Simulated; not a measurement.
# Simulated STM of Pb(511), part 2 of 3

What would an STM show on Pb(511) at several biases?

Plane-wave DFT, PBE-D3(BJ), built-in PAW (the session's first sound run).

So far, work function, upper face (eV): step 2 (relaxation) 3.72.

### 3. Images and spectra

This step: plane-wave DFT, PBE-D3(BJ), built-in PAW; Tersoff-Hamann images.

In the Tersoff-Hamann model the current follows the density of the states between the Fermi level and the bias, at the tip's place. That density is a faint tail, so the mesh is dense, empty bands are added and converged tightly, and narrow windows give the spectrum.

Contents of input.yaml:

```yaml
crystal:
  lattice:
    - [3.50017857, -1.0e-09, 0.0]
    - [-1.7500892825, 9.0937306705, 0.0]
    - [0.0, 0.0, 25.5736514975]
  atoms:
    - { symbol: Pb, position: [0.555555555, 0.11111111, 0.3323733414] }
    - { symbol: Pb, position: [0.74074074, 0.48148148, 0.36962371] }
    - { symbol: Pb, position: [0.925925925, 0.85185185, 0.4068740786] }
    - { symbol: Pb, position: [0.1134859137, 0.2211496371, 0.44066348] }
    - { symbol: Pb, position: [0.2907393282, 0.5838294538, 0.4805442055] }
    - { symbol: Pb, position: [0.4820623363, 0.9565060258, 0.5199437705] }
    - { symbol: Pb, position: [0.6625729865, 0.3210140941, 0.5564258687] }
    - { symbol: Pb, position: [0.8520392967, 0.6865558868, 0.5957527824] }
    - { symbol: Pb, position: [0.031756612, 0.0647703705, 0.6294200851] }
    - { symbol: Pb, position: [0.2205102843, 0.4244225984, 0.6627148164] }
kpoints:
  mp_grid: { grid: [18, 8, 1] }
hamiltonian:
  xc: pbe
  dispersion: d3bj
scf:
  occupations: { method: fermi_dirac, width: 0.05 }
  convergence: { dr2_threshold: 1.0e-09 }
  n_extra_bands: 22
efield:
  axis: 3
  dipole_correction: true
  ramp_position: 0.97
  ramp_width: 0.06
output:
  band_densities:
    - { e_range: [-0.05, 0] }
    - { e_range: [-0.4, 0] }
    - { e_range: [-1.2, 0] }
    - { e_range: [0, 0.05] }
    - { e_range: [0, 0.4] }
    - { e_range: [0, 1.2] }
    - { e_range: [-2.0, -1.8] }
    - { e_range: [-1.8, -1.6] }
    - { e_range: [-1.6, -1.4] }
    - { e_range: [-1.4, -1.2] }
    - { e_range: [-1.2, -1.0] }
    - { e_range: [-1.0, -0.8] }
    - { e_range: [-0.8, -0.6] }
    - { e_range: [-0.6, -0.4] }
    - { e_range: [-0.4, -0.2] }
    - { e_range: [-0.2, 0.0] }
    - { e_range: [0.0, 0.2] }
    - { e_range: [0.2, 0.4] }
    - { e_range: [0.4, 0.6] }
    - { e_range: [0.6, 0.8] }
    - { e_range: [0.8, 1.0] }
    - { e_range: [1.0, 1.2] }
    - { e_range: [1.2, 1.4] }
    - { e_range: [1.4, 1.6] }
    - { e_range: [1.6, 1.8] }
    - { e_range: [1.8, 2.0] }
  band_residual_tolerance: 0.0001
  dos: { projected: true, e_range: [-5, 4] }
  write_potential: true
  write_density: true
  volumetric_format: npy
```

Launch:

```bash
> dft run input.yaml --threads 4 --pin off --max-ram 6144MiB --backend cpu --events-out ev --progress --plain --runs-dir out
```

Numbers of over 12 decimals in the logs are rounded to 6 here.

What it wrote:

```text
[...]
Crystal: 10 atoms, lattice volume = 814.001 Å³
Basis set: ecut = 420 eV, 15947 PW (Γ)
Bands: 92, of which v1, the nominal top of the filled ones, is band 70 counted from 1 (69 counted from 0)
Symmetry: 1 space group operations
[...]
k-points: 74 of 144 (time reversal used)
[...]
SCF iter   1: F=—  HF=-119065.763611 eV  |F-HF|=—  |Δ(HF+E_count)|=         —  Δρ=8.33e-4  dr2=1.74e-2  ethr=1.77e-3  p=-0.005 e·Å  D=-1.06e-3 V/Å  ΔV_dip=0.03 eV  dr2_dipole=7.07e-4  V_vac-E_F(+/−)=3.59/3.57 eV  ⟨swp⟩=6.8  Hψ=28245  notcnv=0  defer=374
[...]
SCF iter   9: F=-119065.767684 eV  HF=-119065.767684 eV  |F-HF|=5.82e-11  |Δ(HF+E_count)|=   1.41e-9  Δρ=1.30e-7  dr2=2.72e-10  ethr=1.00e-12  p=-0.002 e·Å  D=-4.93e-4 V/Å  ΔV_dip=0.01 eV  dr2_dipole=1.31e-12  V_vac-E_F(+/−)=3.71/3.70 eV  ⟨swp⟩=17.6  Hψ=36039  notcnv=0
SCF 1 converged in 9 iterations: F = -119065.767684 eV  dr2 = 2.72e-10
[...]
WARN: The output density's exchange-correlation potential varies sharply where the density is thin. Do not read a vacuum level from v_tot or v_xc, or from such a field of the output density. On a cell that repeats whose density bears no net charge and no dipole along the vacuum's axis use v_es (v_loc + v_h of the components); under efield.dipole_correction with no amplitude use v_es + v_field, which holds any externa [...]
SCF converged after 9 iterations
Free energy (F): -119065.767684 eV
[...]
Internal energy: -119065.723098 eV  (E = F + TS)
E sigma→0 (E₀):  -119065.745391 eV
Entropy (-TS):   -0.044586 eV (-4.459 meV/atom)
Fermi energy:    1.788201 eV
Dipole field:    D = -0.000494 V/Å  (p = -0.002222 e·Å, saw-weighted, corrected)
Work function:   Φ+ = 3.7136 eV   Φ− = 3.7010 eV
[...]
--- Band table (eV; the first three rows and the last of 74) ---
  k-point 0: bands = [... 66 lower, 0.8072, 1.0011, 2.0548, 2.1250, 2.6229, 3.3235, 3.4909, 4.5102, ... 18 higher]
  k-point 1: bands = [... 66 lower, 0.5340, 1.4531, 2.0338, 2.2621, 2.6816, 3.1600, 3.7596, 4.3046, ... 18 higher]
  k-point 2: bands = [... 66 lower, 0.9245, 1.5940, 2.1927, 2.4620, 3.0638, 3.1572, 3.7303, 4.3444, ... 18 higher]
  k-point 73: bands = [... 66 lower, -0.1794, -0.0938, -0.0652, 0.0038, 1.5042, 1.5603, 2.3590, 2.3947, ... 18 higher]
--- Band densities, each state counted as filled ---
  window                                       electrons  max residual (eV)  cut levels
  e_range: [-0.05, 0]                           0.277778             5.1e-6           0
  e_range: [-0.4, 0]                            1.944444             5.1e-6           0
  e_range: [-1.2, 0]                            6.250000             5.1e-6           0
  e_range: [0, 0.05]                            0.236111             4.9e-6           0
  e_range: [0, 0.4]                             2.555556             4.7e-5           0
  e_range: [0, 1.2]                             7.597222             4.7e-5           0
  e_range: [-2, -1.8]                           1.555556             2.9e-6           0
  e_range: [-1.8, -1.6]                         1.305556             2.8e-6           0
  e_range: [-1.6, -1.4]                         1.291667             2.9e-6           0
  e_range: [-1.4, -1.2]                         1.305556             2.8e-6           0
  e_range: [-1.2, -1]                           0.944444             2.5e-6           0
  e_range: [-1, -0.8]                           1.305556             3.0e-6           0
  e_range: [-0.8, -0.6]                         1.194444             2.8e-6           0
  e_range: [-0.6, -0.4]                         0.861111             1.7e-6           0
  e_range: [-0.4, -0.2]                         0.944444             1.8e-6           0
  e_range: [-0.2, 0]                            1.000000             5.1e-6           0
  e_range: [0, 0.2]                             1.305556             4.7e-5           0
  e_range: [0.2, 0.4]                           1.250000             4.7e-5           0
  e_range: [0.4, 0.6]                           1.361111             4.7e-5           0
  e_range: [0.6, 0.8]                           1.388889             3.5e-5           0
  e_range: [0.8, 1]                             1.263889             3.5e-5           0
  e_range: [1, 1.2]                             1.027778             3.4e-5           0
  e_range: [1.2, 1.4]                           1.694444             3.0e-5           0
  e_range: [1.4, 1.6]                           1.458333             3.4e-5           0
  e_range: [1.6, 1.8]                           1.694444             2.9e-5           0
  e_range: [1.8, 2]                             1.819444             3.5e-5           0
```

The job ended after 2.7 min (4 threads of Intel Xeon Platinum 8488C (Sapphire Rapids), shared host; peak memory 5.6 GiB).

The column dr2 measures how far the density is from self-consistency, as an energy; F and HF (Harris–Foulkes) agree once it is small.

This step gave:

```
energy at zero smearing   : -119065.7454 eV
work function, upper face : 3.714 eV
dipole along the normal   : -0.002222 e·Å
decay constant at -0.05 V : 1.091 Å⁻¹
decay constant at -0.4 V  : 1.060 Å⁻¹
decay constant at -1.2 V  : 1.097 Å⁻¹
decay constant at +0.05 V : 1.034 Å⁻¹
decay constant at +0.4 V  : 1.029 Å⁻¹
decay constant at +1.2 V  : 0.9724 Å⁻¹
```

Tip height over the top atom over a1 and a2. Constant current at the density 4.429e-06 e/Å^3, sample bias +0.05 V.

Ten even steps from '_' (2.87 Å) to '@' (3.99 Å):
```
......__________________________________........
________________________________________________
________________________________________________
________________________________________________
________________________________________________
__________......................________________
..::::::::::::::------::::::::::::::::..........
--==============++++==============--------------
++****************************++++++++++++++++++
########%%%%%%%%%%%%%%%%##########************##
%%%%%%@@@@@@@@@@@@@@@@%%%%%%%%%%############%%%%
@@@@@@@@@@@@@@@@@@@@@@@@@@@@%%%%%%%%%%%%%%%%%%%%
@@@@@@@@@@@@@@@@@@@@@@@@@@%%%%%%%%%%%%%%%%%%%%@@
@@@@@@@@@@@@@@@@@@@@@@%%%%%%%%%%######%%%%%%%%%%
%%%%%%%%%%%%%%%%%%%%%%%%####################%%%%
####################********++++++++++********##
++************++++++++====================++++++
================--------::::::::::::::--------==
::::::::::::::::::::....................::::::::
......................____________..............
................____________________............
..........____________________________..........
```
Columns: a1 from 0 to 0.958; rows upwards: a2 from 0 to 0.984.

Tip height over the top atom over a1 and a2. Constant current at the density 4.406e-05 e/Å^3, sample bias +0.4 V.

Values in Å, 12 rows by 16 columns, each cell a mean:
```
3.15 3.15 3.14 3.13 3.12 3.11 3.10 3.10 3.10 3.10 3.11 3.12 3.13 3.14 3.15 3.15
2.93 2.93 2.92 2.91 2.89 2.88 2.88 2.87 2.88 2.89 2.90 2.91 2.92 2.93 2.94 2.94
2.75 2.74 2.73 2.73 2.72 2.71 2.71 2.71 2.71 2.72 2.73 2.74 2.74 2.75 2.75 2.75
2.93 2.94 2.95 2.96 2.97 2.97 2.97 2.96 2.96 2.95 2.94 2.93 2.92 2.91 2.91 2.92
3.39 3.41 3.43 3.44 3.45 3.45 3.45 3.44 3.42 3.41 3.38 3.37 3.36 3.35 3.36 3.37
3.73 3.75 3.76 3.77 3.78 3.78 3.77 3.76 3.74 3.72 3.70 3.69 3.69 3.69 3.70 3.71
3.88 3.90 3.91 3.92 3.92 3.91 3.90 3.89 3.87 3.85 3.84 3.83 3.83 3.84 3.85 3.87
3.85 3.87 3.87 3.88 3.87 3.86 3.85 3.84 3.82 3.80 3.79 3.79 3.79 3.80 3.82 3.84
3.68 3.69 3.69 3.69 3.68 3.67 3.66 3.64 3.63 3.62 3.61 3.61 3.62 3.63 3.65 3.67
3.45 3.45 3.45 3.45 3.44 3.43 3.42 3.41 3.40 3.39 3.39 3.39 3.40 3.41 3.43 3.44
3.31 3.31 3.31 3.30 3.29 3.28 3.27 3.27 3.26 3.26 3.26 3.27 3.28 3.29 3.30 3.30
3.24 3.24 3.23 3.22 3.21 3.20 3.19 3.19 3.19 3.19 3.20 3.20 3.21 3.22 3.23 3.24
```
Columns: a1 from 0 to 0.958; rows upwards: a2 from 0 to 0.984.

Tip height over the top atom over a1 and a2. Constant current at the density 1.539e-04 e/Å^3, sample bias +1.2 V.

Ten even steps from '0' (2.61 Å) to '9' (3.93 Å):
```
444444333333333333344444
333333322222222233333333
222222111111111122222222
111100000000000001111111
000000000000000000000000
000000000000000000000000
222222222222222222222222
444444444444444444444444
666666666666666665555555
777777777777777777777777
888889999888888888888888
999999999999999999999999
999999999999999999999999
999999999999999999999999
999999999999999988999999
888888888888888888888888
777777777777777777777777
666666666666666666666666
666666555555555555555566
555555555554444445555555
555444444444444444444445
444444444333333344444444
```
Columns: a1 from 0 to 0.958; rows upwards: a2 from 0 to 0.984.

Tip height over the top atom over a1 and a2. Constant current at the density 2.527e-05 e/Å^3, sample bias -0.4 V.

Ten even steps from '_' (2.81 Å) to '@' (3.94 Å):
```
::::::::::::::::::::::::::::::::::::::::::::::::
::::::::..............................::::::::::
................................................
________________________________________________
________________________________________________
________________________________________________
................................................
------======================--------------------
++****************************++++++++++++++++++
##############%%################################
%%%%@@@@@@@@@@@@@@@@@@%%%%%%%%%%%%%%%%%%%%%%%%%%
@@@@@@@@@@@@@@@@@@@@@@@@@@@@@@@@@@@@@@@@@@@@@@@@
@@@@@@@@@@@@@@@@@@@@@@@@@@@@@@@@@@@@@@@@@@@@@@@@
@@@@@@@@@@@@@@@@@@@@@@@@@@@@@@@@@@@@@@@@@@@@@@@@
%%%%%%@@@@%%%%%%%%%%%%%%%%%%%%%%%%%%%%%%%%%%%%%%
################################################
**********************++++++++++++++++++********
================================================
------------------------------------------------
----------------::::::::::::::::::::::----------
------::::::::::::::::::::::::::::::::::::::::--
::::::::::::::::::::::::::::::::::::::::::::::::
```
Columns: a1 from 0 to 0.958; rows upwards: a2 from 0 to 0.984.

Density over a1 and a2. Constant height 3.5 Å over the top atom, sample bias +1.2 V.

Ten even steps from '0' (0.36 × 1e-4 e/Å³) to '9' (3.80 × 1e-4 e/Å³):
```
111111111111011111111111
000000000000000000000000
000000000000000000000000
000000000000000000000000
000000000000000000000000
000000000000000000000000
000000000000000000000000
111111111111111111111111
222233333333322222222222
444445555544444444444444
666677777766666655555566
888889998888877777777777
999999999999888887788888
999999999988888777778888
888888888777776666677777
666666666665555555555666
445554444444444444444444
333333333333333333333333
222222222222222222222222
222222221111111111122222
111111111111111111111111
111111111111111111111111
```
Columns: a1 from 0 to 0.958; rows upwards: a2 from 0 to 0.984.

Table of local density of states 4 A over the top atom by energy, zero at the Fermi level; values in e/(Å³ eV):

```tsv
energy (eV)	mean over the cell	over Pb (atom 10)
-1.90	7.4e-6	1.9e-5
-1.70	5.1e-6	1.3e-5
-1.50	1.1e-5	3.0e-5
-1.30	1.1e-5	3.2e-5
-1.10	1.1e-5	2.3e-5
-0.90	3.2e-5	8.0e-5
-0.70	4.4e-5	1.1e-4
-0.50	1.3e-5	2.8e-5
-0.30	1.6e-5	3.8e-5
-0.10	2.8e-5	7.1e-5
-0.03	1.8e-5	4.5e-5
0.03	3.2e-5	8.7e-5
0.10	3.8e-5	1.0e-4
0.30	4.1e-5	8.3e-5
0.50	4.7e-5	8.9e-5
0.70	3.2e-5	6.8e-5
0.90	6.6e-5	1.4e-4
1.10	6.7e-5	1.7e-4
1.30	3.1e-4	6.9e-4
1.50	1.9e-4	4.2e-4
1.70	1.7e-4	3.8e-4
1.90	3.1e-4	6.8e-4
```

States from 0 to 0.4 eV. The planar mean of the window's density by height over the top atom:

```tsv
height over the top atom (Å)	planar mean of the window's density (e/Å³)
1.50	0.00204
1.75	0.00133
2.00	8.4e-4
2.25	5.3e-4
2.50	3.2e-4
2.75	2.0e-4
3.00	1.2e-4
3.25	7.3e-5
3.50	4.4e-5
3.75	2.6e-5
4.00	1.6e-5
4.25	9.4e-6
4.50	5.6e-6
4.75	3.3e-6
5.00	2.0e-6
5.25	1.2e-6
5.50	6.9e-7
5.75	4.1e-7
6.00	2.4e-7
6.25	1.4e-7
6.50	8.5e-8
6.75	5.0e-8
7.00	3.0e-8
```

Projected DOS per atom over height of the atomic layer and energy from the Fermi level. Layers: Pb Pb Pb Pb Pb Pb Pb Pb Pb Pb from below.

Values in states/eV, 22 rows by 10 columns, each cell a mean:
```
0.49 0.65 0.60 0.73 0.63 0.61 0.78 0.59 0.61 0.52
0.65 0.63 0.75 0.89 0.78 0.76 0.92 0.72 0.64 0.67
0.74 0.57 0.82 0.73 0.76 0.81 0.70 0.79 0.56 0.74
0.87 0.80 0.80 0.77 0.79 0.83 0.73 0.80 0.74 0.85
0.69 0.74 0.66 0.74 0.69 0.68 0.72 0.67 0.73 0.71
1.00 0.94 0.78 0.70 0.75 0.74 0.69 0.82 0.95 0.90
1.01 0.74 0.54 0.61 0.62 0.59 0.59 0.57 0.73 0.91
0.81 0.70 0.51 0.50 0.50 0.51 0.47 0.54 0.68 0.73
0.83 0.84 0.75 0.48 0.54 0.55 0.46 0.75 0.86 0.75
0.72 0.71 0.63 0.34 0.51 0.52 0.34 0.65 0.71 0.66
0.57 0.63 0.47 0.29 0.39 0.39 0.28 0.48 0.61 0.54
0.82 0.61 0.44 0.45 0.33 0.33 0.43 0.43 0.60 0.78
0.84 0.61 0.63 0.55 0.44 0.44 0.55 0.61 0.60 0.79
0.67 0.65 0.67 0.60 0.61 0.62 0.58 0.66 0.66 0.68
0.68 0.90 0.79 0.83 0.79 0.79 0.80 0.80 0.84 0.71
0.55 0.65 0.79 0.88 0.91 0.93 0.88 0.79 0.67 0.58
0.32 0.31 0.51 0.58 0.63 0.63 0.60 0.51 0.35 0.35
0.19 0.24 0.26 0.36 0.37 0.35 0.40 0.26 0.24 0.23
0.07 0.11 0.13 0.17 0.17 0.16 0.18 0.13 0.13 0.09
0.00 0.00 0.00 0.00 0.00 0.00 0.00 0.00 0.00 0.00
0.00 0.00 0.00 0.00 0.00 0.00 0.00 0.00 0.00 0.00
0.00 0.00 0.00 0.00 0.00 0.00 0.00 0.00 0.00 0.00
```
Columns: height of the atomic layer (Å) from 8.5 to 16.9 (not evenly spaced); rows upwards: energy from the Fermi level (eV) from -4.97 to 3.92.

Band density in the ca plane at fractional y = 0.065, with atoms of Pb within 0.2 Å of it.

Values in units of 1e-3 Å⁻³, 5 rows by 16 columns, each cell a mean:
```
0.1 0.7 1.5 1.3 0.9 0.9 0.8 0.6 0.7 1.2 1.1 1.2 0.3 0.0 0.0 0.0
0.2 1.1 1.1 1.0 0.9 0.5 1.1 1.3 0.7 0.9 1.2 0.9 0.2 0.0 0.0 0.0
0.2 1.1 0.8 0.8 0.8 0.3 1.1 1.3 0.7 0.8 1.0 0.7 0.2 0.0 0.0 0.0
0.1 0.7 1.1 1.1 0.8 0.6 0.7 0.8 0.7 1.1 0.9 1.1 0.3 0.0 0.0 0.0
0.1 0.5 1.1 1.0 0.9 0.9 0.6 0.4 0.8 1.1 2.0 1.2 0.3 0.0 0.0 0.0
```
Columns run along c (16.0 Å, from fractional 0.23 to 0.86 of the cell), rows up along a (3.5 Å). Atoms in or near the plane, at fractional coordinates: Pb at (0.63, 0.03).

Band density in the ca plane at fractional y = 0.065, with atoms of Pb within 0.2 Å of it.

Ten steps, logarithmic in the rise over the least value, from '0' (0.00 × 1e-2 Å⁻³) to '9' (1.91 × 1e-2 Å⁻³), each cell a mean:
```
23457788877767766666667788779878764321000000
23567888888776666678877778877788764321000000
24568877788876656788887777788887654211000000
24578867778876556789987666778877653211000000
24578867778876556789987666778877653211000000
24568877788876656788887777888887654211000000
23567888888776666677777778877788764321000000
23456788877667766666667788779878764321000000
23456778776667776556667788799978865321000000
```
Columns run along c (16.0 Å, from fractional 0.23 to 0.86 of the cell), rows up along a (3.5 Å). Atoms in or near the plane, at fractional coordinates: Pb at (0.63, 0.03).

Band density in the ca plane at fractional y = 0.065, with atoms of Pb within 0.2 Å of it.

Ten steps, logarithmic in the rise over the least value, from '0' (0.00 × 1e-2 Å⁻³) to '9' (4.89 × 1e-2 Å⁻³), each cell a mean:
```
23567888888777777766677889879888865321000000
24578888888877777777777788887788764321000000
34678987789887666778887777888887654321000000
34689979879987666788887777788877654211000000
34689979879987666788887777788877654211000000
34678987789887666778887777888887654321000000
24578888888877777777777788877788764321000000
23567888888777777766677889889889865321000000
23567788887777777766667889799989875321000000
```
Columns run along c (16.0 Å, from fractional 0.23 to 0.86 of the cell), rows up along a (3.5 Å). Atoms in or near the plane, at fractional coordinates: Pb at (0.63, 0.03).

By hand: a state at energy E under a flat barrier decays with κ = 0.512 √(barrier in eV) Å⁻¹. For the window at +0.05 V the mean barrier is 3.71 − (+0.03) = 3.69 eV, so κ = 0.98 Å⁻¹ for states at the zone centre; the fit gives 1.03 Å⁻¹. It is larger, as for states with momentum along the surface, which decay faster.

Over the biases and setpoints the corrugation runs from 0.94 to 1.3 Å.

(Continued in part 3 of 3.)

[Logs are printed without paths, hosts, clocks, repeated set-up lines and the standing remarks that a program may print on its own settings, such as how far it seeks lower states.]

[Hosts, paths, dates, database ids (printed as entryN), source tags and the programs' standing remarks are cut or masked in the printed files.]
